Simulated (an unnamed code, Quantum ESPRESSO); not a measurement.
**GaAs (111), zinc blende: biaxial strain and the free axis**

A thin film takes the in-plane lattice of its substrate and is free along the normal. How do the free axis and the stress follow the misfit? The strained cell has c along the film normal; unstrained it is a = 4.0038 Å, b = 4.0038 Å, c = 9.8073 Å, α = 90.00°, β = 90.00°, γ = 120.00°, with 6 atoms.

Calculated with Quantum ESPRESSO 7.5, PBEsol, GBRV 1.5 ultrasoft potentials, cutoff 680 eV, Fermi–Dirac smearing 0.02 eV, k-mesh 8×8×3, no spin polarisation, no spin-orbit coupling.

Relaxed positions at 0 %:

```csv
atom,x,y,z
As,0.0000,0.0000,0.7500
As,0.3333,0.6667,0.0833
As,0.6667,0.3333,0.4167
Ga,0.0000,0.0000,0.0000
Ga,0.3333,0.6667,0.3333
Ga,0.6667,0.3333,0.6667
```

```csv
ε∥ (%),a (Å),c (Å),ε⊥ (%),"σ (GPa, tension positive)"
−3,3.8837,9.9506,1.462,−5.47
−2,3.9237,9.9007,0.953,−3.53
−1,3.9638,9.8528,0.464,−1.71
0,4.0038,9.8073,0.000,−0.05
2,4.0839,9.7163,−0.927,2.87
3,4.1239,9.6750,−1.348,4.13
```

**Question.** Fit both responses and give the free strain and the stress at +1 %, a row left out above.

Least squares with y = y0 + y1 ε + y2 ε² (ε in %) gives ε⊥ = −0.009 + (−0.4687) ε + (0.0070) ε² and σ = −0.05 + (1.600) ε + (−0.069) ε² GPa. The linear terms put the ratio of free to applied strain at −0.469 and the biaxial modulus at 160 GPa.

At +1 % the free strain comes out as −0.471 %. The run itself gives −0.476 %, so the estimate misses by 0.005 %; the fitted rows themselves lie up to 0.009 % off the law.

The stress comes out as 1.48 GPa. The run itself gives 1.51 GPa, so the estimate misses by 0.03 GPa, more than the largest misfit of the fitted rows (0.01 GPa).

The negative ε² term means that the crystal stiffens in compression and softens in tension.

The same fit over all rows at other levels or in other programs gives the strain ratio = −0.461 with PBEsol (Quantum ESPRESSO, PseudoDojo) and −0.458 with PBEsol (unnamed code).

Measured cost of this study's runs, whether or not they are used above (PBEsol, GaAs), on shared hosts:

| program | run | atoms | k-mesh | cutoff | hardware | runs | wall time |
| --- | --- | --- | --- | --- | --- | --- | --- |
| unnamed code | cell relaxation | 2 | 9×9×9 | 600 eV | 8 threads of Arm Neoverse V1 | 1 | 3.2 s |
| unnamed code | cell relaxation and bands | 6 | 8×8×3 | 600 eV | 8 threads of Arm Neoverse V1 | 7 | 18 to 26 s each |

[Logs are printed without paths, hosts, clocks, repeated set-up lines and the standing remarks that a program may print on its own settings, such as how far it seeks lower states.]
